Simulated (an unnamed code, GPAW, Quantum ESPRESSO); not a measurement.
# The valence band of KTaO3 as photoemission sees it, part 3 of 9

Aim: the valence spectrum of KTaO3 from He I to hard X-rays, and which orbitals make each feature.

unnamed code, Quantum ESPRESSO 7.5 and GPAW 26.7.0; DFT, PBE, plane-wave PAW, default files, scalar-relativistic (the session's first sound run).

So far. Step 2 (Self-consistent run, DOS and bands): At this lattice the functional leaves a pressure of 5.4 GPa, which widens the bands against the functional's own equilibrium. The starting moments died away, so the state found is non-magnetic. Step 3 (With spin–orbit coupling): At this level the gap is 2.08 eV on the path. The starting moments have collapsed: the run ends non-magnetic.

**4. The same cell in Quantum ESPRESSO**

This step: DFT, PBE, plane waves, ultrasoft GBRV pseudopotentials, scalar-relativistic (Quantum ESPRESSO 7.5).

The main run's cell is run in Quantum ESPRESSO, with other potentials, to see which digits hang on the program.

Input file scf.in:

```
&control
  calculation = 'scf'
  prefix = 'pes'
  outdir = './tmp'
  pseudo_dir = './pp'
  tprnfor = .true.
  tstress = .true.
/
&system
  ibrav = 0
  nat = 5
  ntyp = 3
  ecutwfc = 40.0
  ecutrho = 200.0
  occupations = 'smearing'
  nbnd = 35
  smearing = 'fd'
  degauss = 0.00147
  nspin = 2
  starting_magnetization(1) = 0.046
/
&electrons
  conv_thr = 5e-09
  mixing_beta = 0.3
  electron_maxstep = 120
/
ATOMIC_SPECIES
Ta 180.9479 ta_pbe_v1.uspp.F.UPF
K 39.0983 k_pbe_v1.4.uspp.F.UPF
O 15.9990 o_pbe_v1.2.uspp.F.UPF
CELL_PARAMETERS angstrom
 3.988300000 0.000000000 0.000000000
 0.000000000 3.988300000 0.000000000
 0.000000000 0.000000000 3.988300000
ATOMIC_POSITIONS crystal
Ta 0.000000000 0.000000000 0.000000000
K 0.500000000 0.500000000 0.500000000
O 0.000000000 0.000000000 0.500000000
O 0.000000000 0.500000000 0.000000000
O 0.500000000 0.000000000 0.000000000
K_POINTS automatic
6 6 6 0 0 0
```

Run with:

```console
$ OMP_NUM_THREADS=1 mpirun -n 4 pw.x -nk 4 -in scf.in > scf.out
```

The program printed:

```text
Program PWSCF v.7.5 starts

     This program is part of the open-source Quantum ESPRESSO suite
     for quantum simulation of materials; please cite
         "P. Giannozzi et al., J. Phys.:Condens. Matter 21 395502 (2009);
         "P. Giannozzi et al., J. Phys.:Condens. Matter 29 465901 (2017);
         "P. Giannozzi et al., J. Chem. Phys. 152 154105 (2020);
          URL
     in publications or presentations arising from this work. More details at

     Parallel version (MPI & OpenMP), running on       4 processor cores
     Number of MPI processes:                 4
     Threads/MPI process:                     1

     MPI processes distributed on     1 nodes
     3065 MiB available memory on the printing compute node when the environment starts

     Current dimensions of program PWSCF are:
     Max number of different atomic species (ntypx) = 10
     Max number of k-points (npk) =  40000
     Max angular momentum in pseudopotentials (lmaxx) =  4
     Message from routine setup:
     using ibrav=0 with symmetry is DISCOURAGED, use correct ibrav instead

     K-points division:     npool     =       4
     Subspace diagonalization in iterative solution of the eigenvalue problem:
     a serial algorithm will be used

     G-vector sticks info
     --------------------
     sticks:   dense  smooth     PW     G-vecs:    dense   smooth      PW
     Sum         885     725    221                20341    14771    2517

     Using Slab Decomposition

     bravais-lattice index     =            0
     lattice parameter (alat)  =       7.5368  a.u.
     unit-cell volume          =     428.1146 (a.u.)^3
     number of atoms/cell      =            5
     number of atomic types    =            3
     number of electrons       =        40.00
     number of Kohn-Sham states=           35
     kinetic-energy cutoff     =      40.0000  Ry
     charge density cutoff     =     200.0000  Ry
     scf convergence threshold =      5.0E-09
     mixing beta               =       0.3000
     number of iterations used =            8  plain     mixing
     Exchange-correlation= SLA  PW   PBE  PBE
                           (   1   4   3   4   0   0   0)

     celldm(1)=   7.536795  celldm(2)=   0.000000  celldm(3)=   0.000000
     celldm(4)=   0.000000  celldm(5)=   0.000000  celldm(6)=   0.000000

     crystal axes: (cart. coord. in units of alat)
               a(1) = (   1.000000   0.000000   0.000000 )
               a(2) = (   0.000000   1.000000   0.000000 )
               a(3) = (   0.000000   0.000000   1.000000 )

     reciprocal axes: (cart. coord. in units 2 pi/alat)
               b(1) = (  1.000000  0.000000  0.000000 )
               b(2) = (  0.000000  1.000000  0.000000 )
               b(3) = (  0.000000  0.000000  1.000000 )

     PseudoPot. # 1 for Ta read from file:
     ./pp/ta_pbe_v1.uspp.F.UPF
     Pseudo is Ultrasoft + core correction, Zval = 13.0
     Generated by new atomic code, or converted to UPF format
     Using radial grid of  921 points,  7 beta functions with:
                l(1) =   0
                l(2) =   0
                l(3) =   1
                l(4) =   1
                l(5) =   2
                l(6) =   2
                l(7) =   3
     Q(r) pseudized with  6 coefficients,  rinner =    1.300   1.300   1.300
                                                       1.300   1.300   1.300
                                                       1.300

     PseudoPot. # 2 for K  read from file:
     ./pp/k_pbe_v1.4.uspp.F.UPF
     Pseudo is Ultrasoft + core correction, Zval =  9.0
     Generated by new atomic code, or converted to UPF format
     Using radial grid of  841 points,  6 beta functions with:
                l(1) =   0
                l(2) =   0
                l(3) =   1
                l(4) =   1
                l(5) =   2
                l(6) =   2
     Q(r) pseudized with  6 coefficients,  rinner =    1.500   1.500   1.500
                                                       1.500   1.500

     PseudoPot. # 3 for O  read from file:
     ./pp/o_pbe_v1.2.uspp.F.UPF
     Pseudo is Ultrasoft + core correction, Zval =  6.0
     Generated by new atomic code, or converted to UPF format
     Using radial grid of  737 points,  5 beta functions with:
                l(1) =   0
                l(2) =   0
                l(3) =   1
                l(4) =   1
                l(5) =   2
     Q(r) pseudized with  8 coefficients,  rinner =    0.900   0.900   0.900
                                                       0.900   0.900

     atomic species   valence    mass     pseudopotential
     Ta               13.00   180.94790     Ta( 1.00)
     K                 9.00    39.09830     K ( 1.00)
     O                 6.00    15.99900     O ( 1.00)

     Starting magnetic structure
     atomic species   magnetization
     Ta              0.046
     K               0.000
     O               0.000

     48 Sym. Ops., with inversion, found

   Cartesian axes

     site n.     atom                  positions (alat units)
         1        Ta     tau(   1) = (   0.0000000   0.0000000   0.0000000  )
         2        K      tau(   2) = (   0.5000000   0.5000000   0.5000000  )
         3        O      tau(   3) = (   0.0000000   0.0000000   0.5000000  )
         4        O      tau(   4) = (   0.0000000   0.5000000   0.0000000  )
         5        O      tau(   5) = (   0.5000000   0.0000000   0.0000000  )

     number of k points=    20  Fermi-Dirac smearing, width (Ry)=  0.0015
                       cart. coord. in units 2pi/alat
        k(    1) = (   0.0000000   0.0000000   0.0000000), wk =   0.0046296
        k(    2) = (   0.0000000   0.0000000   0.1666667), wk =   0.0277778
        k(    3) = (   0.0000000   0.0000000   0.3333333), wk =   0.0277778
        k(    4) = (   0.0000000   0.0000000  -0.5000000), wk =   0.0138889
        k(    5) = (   0.0000000   0.1666667   0.1666667), wk =   0.0555556
        k(    6) = (   0.0000000   0.1666667   0.3333333), wk =   0.1111111
        k(    7) = (   0.0000000   0.1666667  -0.5000000), wk =   0.0555556
        k(    8) = (   0.0000000   0.3333333   0.3333333), wk =   0.0555556
        k(    9) = (   0.0000000   0.3333333  -0.5000000), wk =   0.0555556
        k(   10) = (   0.0000000  -0.5000000  -0.5000000), wk =   0.0138889
        k(   11) = (   0.1666667   0.1666667   0.1666667), wk =   0.0370370
        k(   12) = (   0.1666667   0.1666667   0.3333333), wk =   0.1111111
        k(   13) = (   0.1666667   0.1666667  -0.5000000), wk =   0.0555556
[...]
-2.0428  -2.0428  -2.0428   6.4065   6.4065   6.4065   7.7591   7.7591
     7.7591   8.1935   8.1935   8.1935  11.0426  11.0426  11.0426  15.4771
    15.6545  15.6545  16.9130  16.9130  20.0347  20.0347  20.0347  22.8757
    25.1976  25.1976  25.1976

          k = 0.0000 0.0000 0.1667 (  1831 PWs)   bands (ev):

   -58.7325 -25.2558 -25.2325 -25.2325 -18.4941  -8.6121  -7.9739  -7.8255
    -2.0329  -2.0329  -2.0064   5.7360   6.3758   6.3758   7.3672   7.3672
     7.5272   7.6383   8.0821   8.0821  11.0811  11.8313  11.8313  15.6674
    15.8960  16.7088  17.2503  17.3397  19.8347  20.1015  20.1015  22.8564
    25.1742  25.2737  25.2737

          k = 0.0000 0.0000 0.3333 (  1839 PWs)   bands (ev):

   -58.7324 -25.2995 -25.2308 -25.2308 -18.4803  -8.5735  -7.9623  -7.3614
    -2.0138  -2.0138  -1.9326   4.1771   6.3126   6.3126   6.7537   6.7537
     6.8964   7.4118   8.0001   8.0001  11.1600  13.1964  13.1964  15.6851
    16.7789  17.7360  17.9662  18.8826  19.4567  20.1242  20.1242  22.6041
    24.2556  25.7098  25.7098

          k = 0.0000 0.0000-0.5000 (  1840 PWs)   bands (ev):

   -58.7323 -25.3208 -25.2299 -25.2299 -18.4734  -8.5790  -7.9565  -7.0669
    -2.0041  -2.0041  -1.8952   3.3974   6.2827   6.2827   6.5077   6.5077
     6.6903   7.3051   7.9705   7.9705  11.2012  13.8762  13.8762  15.6921
    17.3540  17.9543  18.3508  19.2769  20.0483  20.0483  20.2157  21.6952
    23.6680  26.7015  26.7015

          k = 0.0000 0.1667 0.1667 (  1843 PWs)   bands (ev):

[...]
24.4222  25.1043  25.8185

          k = 0.0000 0.1667 0.3333 (  1835 PWs)   bands (ev):

[...]
24.1476  25.1294  25.1426

          k = 0.0000 0.1667-0.5000 (  1824 PWs)   bands (ev):

[...]
23.8537  25.5246  25.9753

          k = 0.0000 0.3333 0.3333 (  1817 PWs)   bands (ev):

[...]
23.2539  24.3355  24.9476

          k = 0.0000 0.3333-0.5000 (  1828 PWs)   bands (ev):

[...]
23.3774  24.3164  24.5698

          k = 0.0000-0.5000-0.5000 (  1852 PWs)   bands (ev):

[...]
21.8303  23.6253  24.0343

          k = 0.1667 0.1667 0.1667 (  1845 PWs)   bands (ev):

[...]
24.5595  24.5595  25.9894

          k = 0.1667 0.1667 0.3333 (  1842 PWs)   bands (ev):

[...]
23.7386  24.9831  25.1123

          k = 0.1667 0.1667-0.5000 (  1810 PWs)   bands (ev):

[...]
24.0858  24.2123  25.3196

          k = 0.1667 0.3333 0.3333 (  1824 PWs)   bands (ev):

[...]
23.1083  24.4394  24.9654

          k = 0.1667 0.3333-0.5000 (  1828 PWs)   bands (ev):

[...]
22.6740  24.3642  24.6638

          k = 0.1667-0.5000-0.5000 (  1816 PWs)   bands (ev):

[...]
k = 0.3333 0.3333 0.3333 (  1830 PWs)   bands (ev):

[...]
k = 0.3333 0.3333-0.5000 (  1822 PWs)   bands (ev):

[...]
k = 0.3333-0.5000-0.5000 (  1820 PWs)   bands (ev):

[...]
k =-0.5000-0.5000-0.5000 (  1856 PWs)   bands (ev):

[...]
------ SPIN DOWN ----------

          k = 0.0000 0.0000 0.0000 (  1839 PWs)   bands (ev):

[...]
k = 0.0000 0.0000 0.1667 (  1831 PWs)   bands (ev):

[...]
k = 0.0000 0.0000 0.3333 (  1839 PWs)   bands (ev):

[...]
k = 0.0000 0.0000-0.5000 (  1840 PWs)   bands (ev):

[...]
k = 0.0000 0.1667 0.1667 (  1843 PWs)   bands (ev):

[...]
k = 0.0000 0.1667 0.3333 (  1835 PWs)   bands (ev):

[...]
k = 0.0000 0.1667-0.5000 (  1824 PWs)   bands (ev):

[...]
k = 0.0000 0.3333 0.3333 (  1817 PWs)   bands (ev):

[...]
k = 0.0000 0.3333-0.5000 (  1828 PWs)   bands (ev):

[...]
k = 0.0000-0.5000-0.5000 (  1852 PWs)   bands (ev):

[...]
k = 0.1667 0.1667 0.1667 (  1845 PWs)   bands (ev):

[...]
k = 0.1667 0.1667 0.3333 (  1842 PWs)   bands (ev):

[...]
k = 0.1667 0.1667-0.5000 (  1810 PWs)   bands (ev):

[...]
24.0859  24.2123  25.3196

          k = 0.1667 0.3333 0.3333 (  1824 PWs)   bands (ev):

[...]
23.1084  24.4394  24.9654

          k = 0.1667 0.3333-0.5000 (  1828 PWs)   bands (ev):

[...]
22.6740  24.3642  24.6639

          k = 0.1667-0.5000-0.5000 (  1816 PWs)   bands (ev):

[...]
21.9284  23.8420  24.4228

          k = 0.3333 0.3333 0.3333 (  1830 PWs)   bands (ev):

[...]
23.8445  23.8445  24.3166

          k = 0.3333 0.3333-0.5000 (  1822 PWs)   bands (ev):

[...]
22.8675  24.2122  24.3494

          k = 0.3333-0.5000-0.5000 (  1820 PWs)   bands (ev):

   -58.7321 -25.3129 -25.3129 -25.2906 -18.4476  -7.3732  -7.0660  -7.0660
    -2.2340  -2.2340  -2.2145   3.3496   3.4501   4.2376   4.7670   5.1015
     5.1015   8.5664   8.5664   8.8116  14.8467  14.8467  15.3018  17.8796
    18.2996  18.2996  19.9640  20.4320  20.5689  21.0282  21.5674  22.9374
    22.9374  24.1111  24.1810

          k =-0.5000-0.5000-0.5000 (  1856 PWs)   bands (ev):

   -58.7321 -25.3125 -25.3125 -25.3125 -18.4437  -7.0438  -7.0438  -7.0438
    -2.3009  -2.3009  -2.3009   3.3107   3.4537   3.4537   4.9240   4.9240
     4.9240   8.8215   8.8215   8.8215  15.3328  15.3328  15.3328  17.7459
    17.7459  17.7459  19.6715  20.9439  20.9439  21.5752  21.5752  23.4810
    23.4810  23.4810  24.3503

     the Fermi energy is     9.4665 ev

!    total energy              =    -296.30548801 Ry
     estimated scf accuracy    <          3.1E-09 Ry
     smearing contrib. (-TS)   =      -0.00000000 Ry
     internal energy E=F+TS    =    -296.30548801 Ry

     The total energy is F=E-TS. E is the sum of the following terms:
     one-electron contribution =     -72.49569432 Ry
     hartree contribution      =      57.00198216 Ry
     xc contribution           =     -73.44730300 Ry
     ewald contribution        =    -207.36447284 Ry

     total magnetization       =    -0.00 Bohr mag/cell
     absolute magnetization    =     0.00 Bohr mag/cell

     convergence has been achieved in  11 iterations

     negative rho (up, down):  5.015E-02 5.015E-02

     Forces acting on atoms (cartesian axes, Ry/au):

     atom    1 type  1   force =     0.00000000    0.00000000    0.00000000
     atom    2 type  2   force =     0.00000000    0.00000000    0.00000000
     atom    3 type  3   force =     0.00000000    0.00000000    0.00000000
     atom    4 type  3   force =     0.00000000    0.00000000    0.00000000
     atom    5 type  3   force =     0.00000000    0.00000000    0.00000000

     Total force =     0.000000     Total SCF correction =     0.000000

     Computing stress (Cartesian axis) and pressure

     negative rho (up, down):  5.015E-02 5.015E-02
          total   stress  (Ry/bohr**3)                   (kbar)     P=       48.24
   0.00032795   0.00000000   0.00000000           48.24        0.00        0.00
   0.00000000   0.00032795   0.00000000            0.00       48.24        0.00
   0.00000000   0.00000000   0.00032795            0.00        0.00       48.24

     XML data file, charge density, pseudopotentials, collected wavefunctions

     Called by init_run:

     Called by electrons:

     Called by c_bands:

     Called by *egterg:

     Called by h_psi:

     General routines

     Parallel routines

=------------------------------------------------------------------------------=
   JOB DONE.
=------------------------------------------------------------------------------=
```

This step gave:

- free energy: -4031.4415 eV
- Fermi energy: 9.466 eV
- pressure: 4.824 GPa
- gap on the k-mesh: 2.221 eV

At this level the gap is 2.22 eV on the k-mesh of the self-consistent run, which can miss the band edges.

(Part 3 of 9 ends here.)

[Logs are printed without paths, hosts, clocks, repeated set-up lines and the standing remarks that a program may print on its own settings, such as how far it seeks lower states.]

[Hosts, paths, dates, database ids (printed as entryN), source tags and the programs' standing remarks are cut or masked in the printed files.]

[Maps of the electrostatic potential energy from the unnamed code leave out the sawtooth potential of an applied field or a dipole correction, so their vacuum need not be flat; work functions include it.]

[Peak lists hold at most the 14 tallest peaks of each spectrum; further lines can be left out.]
